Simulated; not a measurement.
# Pb2SeO (built on the sites of a database entry of PbSe): phonons and vibrational spectra, part 2 of 2

Wanted: phonon frequencies of Pb2SeO (built on the sites of a database entry of PbSe) and what follows from them.

DFT PBEsol, scalar-relativistic, plane waves, PAW.

So far. Step 5 (Tight relaxation): The largest force component left is 0.15 meV/Å and the pressure is 0.003 GPa, within the tolerances set. The cell now holds 23.47 Å³/atom. The relaxed cell has a, b, c = 3.866, 3.728, 13.024 Å (conventional setting).

The structure was built from a prototype and need not be the compound's stable phase.

**6. Linear response at the zone centre**

The zone centre is the only wavevector solved here; it holds the modes that light can see, as far as symmetry allows. The response to a homogeneous field gives the Born charges and the dielectric tensor.

input.yaml

```yaml
crystal:
  lattice:
    - [1.8641447281, -6.5120773025, 0.0]
    - [1.8641447281, 6.5120773025, 0.0]
    - [0.0, 0.0, 3.8663254647]
  atoms:
    - { symbol: Pb, position: [0.6057161026, 0.3942838974, 0.75] }
    - { symbol: Pb, position: [0.3232056694, 0.6767943306, 0.25] }
    - { symbol: Se, position: [0.9214061829, 0.0785938171, 0.75] }
    - { symbol: O, position: [0.1496720452, 0.8503279548, 0.25] }
kpoints:
  mp_grid: { grid: [8, 8, 8] }
hamiltonian:
  xc: pbesol
scf:
  occupations: { method: fixed }
output:
  eigenvalues: true
phonons:
  method: dfpt
  dielectric: true
  rigid_motions: translations
```

Run with:

```console
$ dft run input.yaml --threads 8 --pin off --max-ram 14336MiB --backend cpu --events-out ev --progress --plain --runs-dir out
```

Numbers of over 12 decimals in the logs are rounded to 6 here.

The program printed:

```text
[...]
Crystal: 4 atoms, lattice volume = 93.870 Å³
Basis set: ecut = 420 eV, 1819 PW (Γ), exchange–correlation on 96×96×60 points (8 copies of the dense FFT grid, shifted against one another)
Bands: 30, of which v1, the nominal top of the filled ones, is band 25 counted from 1 (24 counted from 0)
Symmetry: 4 space group operations
k-points: 260 of 512 (irreducible under 1 space group operation, time reversal used)
[...]
SCF iter   1: F=—  HF=-29494.614102 eV  |F-HF|=—  |Δ(HF+E_count)|=         —  Δρ=1.05e-2  dr2=1.09e-1  ethr=1.77e-3  ⟨swp⟩=5.0  Hψ=30551  notcnv=0  defer=767
[...]
SCF iter  10: F=-29494.591198 eV  HF=-29494.591198 eV  |F-HF|=3.64e-12  |Δ(HF+E_count)|=  6.04e-10  Δρ=2.09e-7  dr2=4.69e-11  ethr=1.00e-12  ⟨swp⟩=13.5  Hψ=55570  notcnv=0
SCF 1 converged in 10 iterations: F = -29494.591198 eV  dr2 = 4.69e-11
[...]
NSCF: frozen V_eff on 207 k-points
DFPT response loops at Γ: preconditioner auto → Resta (q_TF=auto, 2.456 Å⁻¹)  ε∞=13.2 (no band partly filled); β = 1.00, the filter's whole step (`scf.mixing.beta` (0.50) is not read by the response loops at its default; to damp them type it under 1.00, their step now; it binds the ground state too); Broyden in place of MSR1
── the response to a field inside a basis, on 14×14×12 k-points: an SCF that follows is theirs, and a resumed run solves both again ──
Bands: 26, of which v1, the nominal top of the filled ones, is band 25 counted from 1 (24 counted from 0)
k-points: 336 of 2352 (time reversal used)
[...]
Eigensolver: Dense (336 Hₖ)
SCF iter   1: F=—  HF=-29494.577019 eV  |F-HF|=—  |Δ(HF+E_count)|=         —  Δρ=2.65e-4  dr2=2.20e-5  ethr=1.00e-1
[...]
SCF iter   5: F=-29494.577019 eV  HF=-29494.577019 eV  |F-HF|=2.25e-9  |Δ(HF+E_count)|=   9.14e-8  Δρ=8.12e-6  dr2=2.84e-8  ethr=8.39e-10
SCF 1 converged in 5 iterations: F = -29494.577019 eV  dr2 = 2.84e-8
[...]
WARN: field response: ε∞ stands inside a basis, on 14×14×12 points; the force constants stand on the 8×8×8 k-mesh, whose period is 9.43 times the interband length at k = (0.3750, 0.3750, 0.1250), direct gap 1.019 eV, under 14: take them and everything formed from them as unconverged, and compare with a denser kpoints.mp_grid
SCF converged after 10 iterations
Free energy (F): -29494.591198 eV
[...]
Internal energy: -29494.591198 eV  (E = F + TS)
E sigma→0 (E₀):  -29494.591198 eV
Fermi energy:    9.542713 eV
[...]
--- Band table (eV; the first three rows and the last of 260) ---
  k-point 0: bands = [... 21 lower, 6.9419, 7.5061, 7.6215, 7.6818, 11.5889, 13.7842, 13.8232, 13.9129, ... 1 higher]
  k-point 1: bands = [... 21 lower, 7.0148, 7.2786, 7.7228, 8.4205, 11.6020, 13.1450, 13.7641, 13.8201, ... 1 higher]
  k-point 2: bands = [... 21 lower, 7.0183, 7.4859, 7.9882, 9.1853, 11.4944, 12.0426, 12.7862, 13.6026, ... 1 higher]
  k-point 259: bands = [... 21 lower, 7.2915, 7.6422, 7.7900, 8.4063, 10.0761, 10.9660, 13.4479, 14.0792, ... 1 higher]
--- Phonons (Γ-DFPT): 12 representative perturbations + reference, on 260 of 512 k-points (Σ response iterations 38) ---
  k mesh reduced under 1 symmetry operation, with k and −k counted as one. Each operation leaves every solved perturbation unchanged. A smaller set is not considered because the run solves the response to a homogeneous field
  ASR residual: 1.910e-4 → 0.000e0 eV/Å²; symmetrization residual: 8.292e-6 eV/Å²
  ASR residual per site (eV/Å²): 1.91e-4 1.39e-4 3.33e-5 6.24e-5
  Γ frequencies (cm⁻¹): -179.90 -167.70 0.00 0.00 0.00 23.51 37.47 97.38 111.60 122.10 127.68 350.41
  ε∞ (high-frequency dielectric tensor):
       20.603671     0.000000     0.000000
        0.000000    14.688485     0.000000
        0.000000     0.000000    12.839479
  softest optical mode at Γ: -179.90 cm⁻¹; the repairs (sum rule, projections) moved no ω² at Γ by more than (1.66 cm⁻¹)²
  Born effective charges Z* (e; rows j = field, columns β = displacement):
    site 0:
         5.16396    0.00000    0.00000
         0.00000    2.96711    0.00000
         0.00000    0.00000    2.85288
    site 1:
         2.84795    0.00000    0.00000
         0.00000    3.38801    0.00000
         0.00000    0.00000    2.77237
    site 2:
        -5.36920   -0.00000   -0.00000
        -0.00000   -2.75553   -0.00000
        -0.00000   -0.00000   -2.71660
    site 3:
        -2.64271   -0.00000   -0.00000
        -0.00000   -3.59959   -0.00000
        -0.00000   -0.00000   -2.90865
  Z* charge neutrality: 2.674e-3 e pre-enforcement
  solved inside a basis spanned on kpoints, on 14×14×12 k-points, its susceptibility summed on 16×16×14: ε∞ is read to err by 8.6e-2, Z* by 3.9e-2 e (field_mesh: kpoints solves on kpoints); Z* is corrected for what the basis lacks
  optical modes at Γ without the LO–TO term, one row a degenerate level:
      ω (cm⁻¹)  modes    IR ((D/Å)²/amu)
       -179.90      1            10.2436
       -167.70      1            11.3551
         23.51      1             2.6996
         37.47      1             0.0546
         97.38      1             1.0297
        111.60      1             9.4221
        122.10      1             3.4508
        127.68      1             4.7080
        350.41      1            18.6803
  optical modes at Γ + LO–TO along q̂ = [1.0000, 0.0000, 0.0000]:
      ω (cm⁻¹)  modes    IR ((D/Å)²/amu)
       -167.70      1            11.3551
       -155.91      1             4.8594
         37.47      1             0.0546
         48.02      1             0.8405
         97.38      1             1.0297
        122.10      1             3.4508
        127.68      1             4.7080
        165.26      1            16.6653
        350.41      1            18.6803
  optical modes at Γ + LO–TO along q̂ = [0.0000, 1.0000, 0.0000]:
      ω (cm⁻¹)  modes    IR ((D/Å)²/amu)
       -179.90      1            10.2436
       -167.70      1            11.3551
         23.51      1             2.6996
         37.47      1             0.0546
        100.76      1             0.1705
        111.60      1             9.4221
        127.68      1             4.7080
        140.21      1             2.5387
        391.40      1            20.4515
  optical modes at Γ + LO–TO along q̂ = [0.0000, 0.0000, 1.0000]:
      ω (cm⁻¹)  modes    IR ((D/Å)²/amu)
       -179.90      1            10.2436
       -112.28      1             6.0160
         23.51      1             2.6996
         38.90      1             0.0692
         97.38      1             1.0297
        111.60      1             9.4221
        122.10      1             3.4508
        170.88      1            10.0326
        350.41      1            18.6803
```

The job ended after 3 min (8 threads of Intel Xeon Platinum 8488C (Sapphire Rapids), shared host; peak memory 3.5 GiB; 22 min of CPU time).

The column dr2 measures how far the density is from self-consistency, as an energy; F and HF (Harris–Foulkes) agree once it is small.

This step gave:

```yaml
sum_rule_residual_before_enforcement: 1.91e-4 eV/Å²
miss_of_the_charge_sum_rule: 0.002674 e
estimated_error_of_the_dielectric_tensor: 0.08633
estimated_error_of_the_born_charges: 0.03945 e
point_group: mm2
highest_optical_mode_at_the_zone_centre_no_lo_to_term: 350.4 cm⁻¹
lowest_optical_zone_centre_mode: -179.9 cm⁻¹
mean_high_frequency_dielectric_constant: 16.04
largest_born_charge_third_of_the_trace: 3.661 e
top_of_the_zone_centre_spectrum_with_the_field: 391.4 cm⁻¹
```

Without the LO-TO term. Patterns of degenerate modes are one choice out of their space. Modes at Γ, with each element's share of the kinetic energy (negative means imaginary):

| mode | frequency (cm⁻¹) | symmetry | Pb % | Se % | O % |
| --- | --- | --- | --- | --- | --- |
| 1 | -179.9 | B2 | 8 | 1 | 92 |
| 2 | -167.7 | B1 | 7 | 1 | 92 |
| 3 | 0.0 | acoustic | 81 | 16 | 3 |
| 4 | 0.0 | acoustic | 81 | 16 | 3 |
| 5 | 0.0 | acoustic | 81 | 16 | 3 |
| 6 | 23.5 | B2 | 72 | 25 | 3 |
| 7 | 37.5 | B1 | 79 | 18 | 3 |
| 8 | 97.4 | A1 | 94 | 3 | 2 |
| 9 | 111.6 | B2 | 39 | 59 | 2 |
| 10 | 122.1 | A1 | 20 | 80 | 0 |
| 11 | 127.7 | B1 | 32 | 66 | 2 |
| 12 | 350.4 | A1 | 5 | 1 | 94 |

Displacements in mode 1 (-179.9 cm⁻¹), the largest set to 1:
```
Pb1 -0.08  0.00  0.00
Pb2  0.02  0.00  0.00
Se3 -0.04  0.00  0.00
O4   1.00  0.00  0.00
```

Displacements in mode 12 (350.4 cm⁻¹), the largest set to 1:
```
Pb1  0.00  0.00  0.00
Pb2  0.00 -0.06  0.00
Se3  0.00 -0.04  0.00
O4   0.00  1.00  0.00
```

Optical modes at the zone centre, without and with the macroscopic field of the longitudinal modes; each column is sorted by frequency, so a row need not hold one and the same mode. Modes with and without the field, by row:

| rank among optical modes | no field (cm⁻¹) | q along (1, 0, 0) (cm⁻¹) | q along (0, 1, 0) (cm⁻¹) | q along (0, 0, 1) (cm⁻¹) |
| --- | --- | --- | --- | --- |
| 1 | -179.9 | -167.7 | -179.9 | -179.9 |
| 2 | -167.7 | -155.9 | -167.7 | -112.3 |
| 3 | 23.5 | 37.5 | 23.5 | 23.5 |
| 4 | 37.5 | 48 | 37.5 | 38.9 |
| 5 | 97.4 | 97.4 | 100.8 | 97.4 |
| 6 | 111.6 | 122.1 | 111.6 | 111.6 |
| 7 | 122.1 | 127.7 | 127.7 | 122.1 |
| 8 | 127.7 | 165.3 | 140.2 | 170.9 |
| 9 | 350.4 | 350.4 | 391.4 | 350.4 |

Born charge (rows field, columns displacement) (e), principal values of the symmetric part by kind of site:

| atom | atoms with these values | low | middle | high | mean |
| --- | --- | --- | --- | --- | --- |
| Pb1 | 1 | 2.85 | 2.97 | 5.16 | 3.66 |
| Pb2 | 1 | 2.77 | 2.85 | 3.39 | 3.00 |
| Se3 | 1 | -5.37 | -2.76 | -2.72 | -3.61 |
| O4 | 1 | -3.60 | -2.91 | -2.64 | -3.05 |

In full for Pb2:

```
2.85 0.00 0.00
0.00 3.39 0.00
0.00 0.00 2.77
```

High-frequency dielectric tensor:

```
20.60  0.00  0.00
 0.00 14.69  0.00
 0.00  0.00 12.84
```

Transverse modes; imaginary modes are left out. Lines of the infrared spectrum (strongest = 100):

| position (cm⁻¹) | label | relative intensity |
| --- | --- | --- |
| 24 | B2 | 14 |
| 38 | B1 | 0.3 |
| 97 | A1 | 5.5 |
| 112 | B2 | 50 |
| 122 | A1 | 18 |
| 128 | B1 | 25 |
| 350 | A1 | 100 |

Before it was imposed, the acoustic sum rule was missed by 1.9e-4 eV/Å² and the charge sum rule by 0.0027 e. Small misses are needed for a sound result but don't prove that mesh and cutoff are converged. The lowest optical mode is imaginary, 179.9i cm⁻¹, so the energy falls along it.

The log warns of the k mesh: “the force constants stand on the 8×8×8 k-mesh, whose period is 9.43 times the interband length at k = (0.3750, 0.3750, 0.1250), direct gap 1.019 eV, under 14: take them and everything formed from them as unconverged”.

**7. Another isotope, element O, natural mass 15.999 amu**

An isotope changes the mass and not the force constants, so no new electronic calculation is needed; the shifts show which modes move this element.

The same force constants with the mass of O changed from 15.999 to 17.999 u (phonopy, no LO-TO term). Both lists are sorted by frequency; levels can cross, so a row need not hold one and the same mode. Modes under 3 cm⁻¹ are left out. Isotope shifts, by row:

| q | rank | natural mass (cm⁻¹) | changed mass (cm⁻¹) |
| --- | --- | --- | --- |
| 0 0 0 | 1 | -179.9 | -170.5 |
| 0 0 0 | 2 | -167.7 | -158.9 |
| 0 0 0 | 6 | 23.51 | 23.46 |
| 0 0 0 | 7 | 37.47 | 37.4 |
| 0 0 0 | 8 | 97.38 | 97.24 |
| 0 0 0 | 9 | 111.6 | 111.5 |
| 0 0 0 | 10 | 122.1 | 122.1 |
| 0 0 0 | 11 | 127.7 | 127.5 |
| 0 0 0 | 12 | 350.4 | 331.5 |

A mode of this element alone would shift by -5.72 %. The highest zone-centre frequency without the field goes from 350.4 to 331.5 cm⁻¹ (-5.4 %).

**8. Isotope substitution, element Pb, natural mass 207.2 amu**

The same for Pb, from 207.20 to 203.97 u.

The same force constants with the mass of Pb changed from 207.200 to 203.973 u (phonopy, no LO-TO term). Both lists are sorted by frequency; levels can cross, so a row need not hold one and the same mode. Modes under 3 cm⁻¹ are left out. Isotope shifts, by row:

| q | rank | natural mass (cm⁻¹) | changed mass (cm⁻¹) |
| --- | --- | --- | --- |
| 0 0 0 | 1 | -179.9 | -180 |
| 0 0 0 | 2 | -167.7 | -167.8 |
| 0 0 0 | 6 | 23.51 | 23.65 |
| 0 0 0 | 7 | 37.47 | 37.7 |
| 0 0 0 | 8 | 97.38 | 98.1 |
| 0 0 0 | 9 | 111.6 | 111.9 |
| 0 0 0 | 10 | 122.1 | 122.3 |
| 0 0 0 | 11 | 127.7 | 128 |
| 0 0 0 | 12 | 350.4 | 350.5 |

A mode of this element alone would shift by +0.79 %. The highest zone-centre frequency without the field goes from 350.4 to 350.5 cm⁻¹ (+0.0 %).

**9. Isotope substitution, element Se, natural mass 78.971 amu**

The same for Se, from 78.97 to 81.92 u.

The same force constants with the mass of Se changed from 78.971 to 81.917 u (phonopy, no LO-TO term). Both lists are sorted by frequency; levels can cross, so a row need not hold one and the same mode. Modes under 3 cm⁻¹ are left out. Isotope shifts, by row:

| q | rank | natural mass (cm⁻¹) | changed mass (cm⁻¹) |
| --- | --- | --- | --- |
| 0 0 0 | 1 | -179.9 | -179.9 |
| 0 0 0 | 2 | -167.7 | -167.7 |
| 0 0 0 | 6 | 23.51 | 23.41 |
| 0 0 0 | 7 | 37.47 | 37.35 |
| 0 0 0 | 8 | 97.38 | 97.32 |
| 0 0 0 | 9 | 111.6 | 110.4 |
| 0 0 0 | 10 | 122.1 | 120.3 |
| 0 0 0 | 11 | 127.7 | 126.2 |
| 0 0 0 | 12 | 350.4 | 350.4 |

A mode of this element alone would shift by -1.81 %. The highest zone-centre frequency without the field goes from 350.4 to 350.4 cm⁻¹ (-0.0 %).

**10. Outcome**

```json
{
  "space group after relaxation (within 0.01 Å)": "Amm2",
  "volume per atom": "23.5 Å³",
  "gap on the k-mesh": "0.345 eV",
  "highest optical mode at the zone centre (no LO-TO term)": "350 cm⁻¹",
  "top of the zone-centre spectrum with the field": "391 cm⁻¹",
  "lowest optical zone-centre mode": "-180 cm⁻¹",
  "mean high-frequency dielectric constant": "16.0",
  "largest Born charge (third of the trace)": "3.66 e",
  "imaginary modes at Γ (the only wavevector solved)": "yes"
}
```

In words: A zone-centre mode is imaginary (179.9i cm⁻¹), so this structure is not a minimum of the energy. Without the field, the optical modes at Γ span -180 to 350 cm⁻¹ (negative means imaginary). No dispersion was computed. The highest mode in this list at Γ, 350.4 cm⁻¹, is mostly motion of O (94 % of the kinetic energy). With the macroscopic field of the longitudinal modes the top of the zone-centre spectrum lies at 391 cm⁻¹, against 350 cm⁻¹ without it. Among the real modes, the strongest infrared line is at 350 cm⁻¹. With the field response the log warns that the k mesh is coarse for the force constants too, so the frequencies may not be converged. Spin-orbit coupling is left out, which can matter for the heavy elements here. The starting cell was built on a prototype and not taken from a measurement, so the phase need not exist. These are harmonic frequencies at zero temperature: anharmonic shifts, linewidths and thermal expansion are left out.

[Logs are printed without paths, hosts, clocks, repeated set-up lines and the standing remarks that a program may print on its own settings, such as how far it seeks lower states.]

[Hosts, paths, dates, database ids (printed as entryN), source tags and the programs' standing remarks are cut or masked in the printed files.]
